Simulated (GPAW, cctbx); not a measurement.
## Reading charge transfer from structure factors

HWI, P-3m1 (no. 164), a = 3.5057 Å, b = 3.5057 Å, c = 9.8990 Å, α = 90.00°, β = 90.00°, γ = 120.00°.

```
atom  mult.    x    y       z
  W1      2  2/3  1/3  0.3997
  I1      2  2/3  1/3  0.8206
  H1      2  2/3  1/3  0.5748
```

The cell comes from substitution in a known structure type and wasn't matched to any measured phase.

Absolute values of the static structure factors of the conventional cell from DFT (PBE, GPAW) against free spherical atoms, in electrons:

| hkl | d (Å) | free atoms | crystal |
| --- | --- | --- | --- |
| 001 | 9.899 | 74.66 | 74.85 |
| 002 | 4.949 | 18.48 | 18.20 |
| 003 | 3.300 | 47.31 | 47.75 |
| 100 | 3.036 | 110.28 | 110.36 |
| 101 | 2.903 | 29.81 | 29.71 |
| 1 0 -1 | 2.903 | 37.30 | 37.53 |
| 102 | 2.588 | 153.11 | 152.93 |
| 1 0 -2 | 2.588 | 168.19 | 167.81 |
| 004 | 2.475 | 118.78 | 118.44 |
| 103 | 2.234 | 136.63 | 136.43 |

**Question.** Which way does charge move, and which reflections show it best?

Project each element's phase sum on the total phase. |F| rises if density moves to atoms that scatter in phase and falls if it moves to atoms that scatter against it; the rule is for low angles, since changes of shape take over beyond. Where all elements are in phase the terms compete, and the compactness of the donor's and the acceptor's density matters too.

| hkl | W in phase | I in phase | H in phase | change (e) | (%) |
| --- | --- | --- | --- | --- | --- |
| 001 | +1.6 | -0.9 | +1.8 | +0.19 | +0.3 |
| 002 | -0.6 | +1.3 | -1.2 | -0.28 | -1.5 |
| 003 | -0.6 | +1.9 | +0.3 | +0.43 | +0.9 |
| 100 | +1.0 | +1.0 | +1.0 | +0.08 | +0.1 |
| 101 | +1.8 | -2.0 | +0.1 | -0.10 | -0.3 |
| 1 0 -1 | -0.2 | +1.1 | +1.7 | +0.23 | +0.6 |
| 102 | +2.0 | +0.7 | -0.8 | -0.18 | -0.1 |
| 1 0 -2 | +1.3 | +2.0 | -2.0 | -0.38 | -0.2 |

Low-angle reflections that set elements apart and change by more than 0.05 e: 001, 002, 003, 101, 1 0 -1, 102 and 1 0 -2. The signs fit a gain of density on H and a loss on W. The best witness is 002, -1.5 %, where H enters with -1.2. The real-space density agrees: Voronoi charges W +0.25, I 0.00, H -0.25 e. The shortest bond, W–H, has Δρ = -0.04 e/Å³ at its midpoint, a depletion.

Measured cost of the runs behind these results (HWI), on shared hosts:

| program | run | level | atoms | k-mesh | cutoff | hardware | wall time |
| --- | --- | --- | --- | --- | --- | --- | --- |
| GPAW | relaxation | PBE | 6 | 4×4×2 | 670 eV | 4 MPI ranks of Arm Neoverse V2 | 2.7 min |
| GPAW | SCF and density | PBE | 6 | 6×6×2 | 550 eV | 4 MPI ranks of Arm Neoverse V2 | 9.3 s |
| cctbx | structure factors | – | – | – | – | 1 thread of Arm Neoverse V2 | 0.23 s |

Each time is that of one step. Some steps read the files of earlier runs, which need not all be listed here.

[Outputs are excerpts: Python notices, other lines and further rows are left out; steps that failed or that the build refused (PBEsol, TPSS) are not shown.]

[Logs are printed without paths, hosts, clocks, repeated set-up lines and the standing remarks that a program may print on its own settings, such as how far it seeks lower states.]
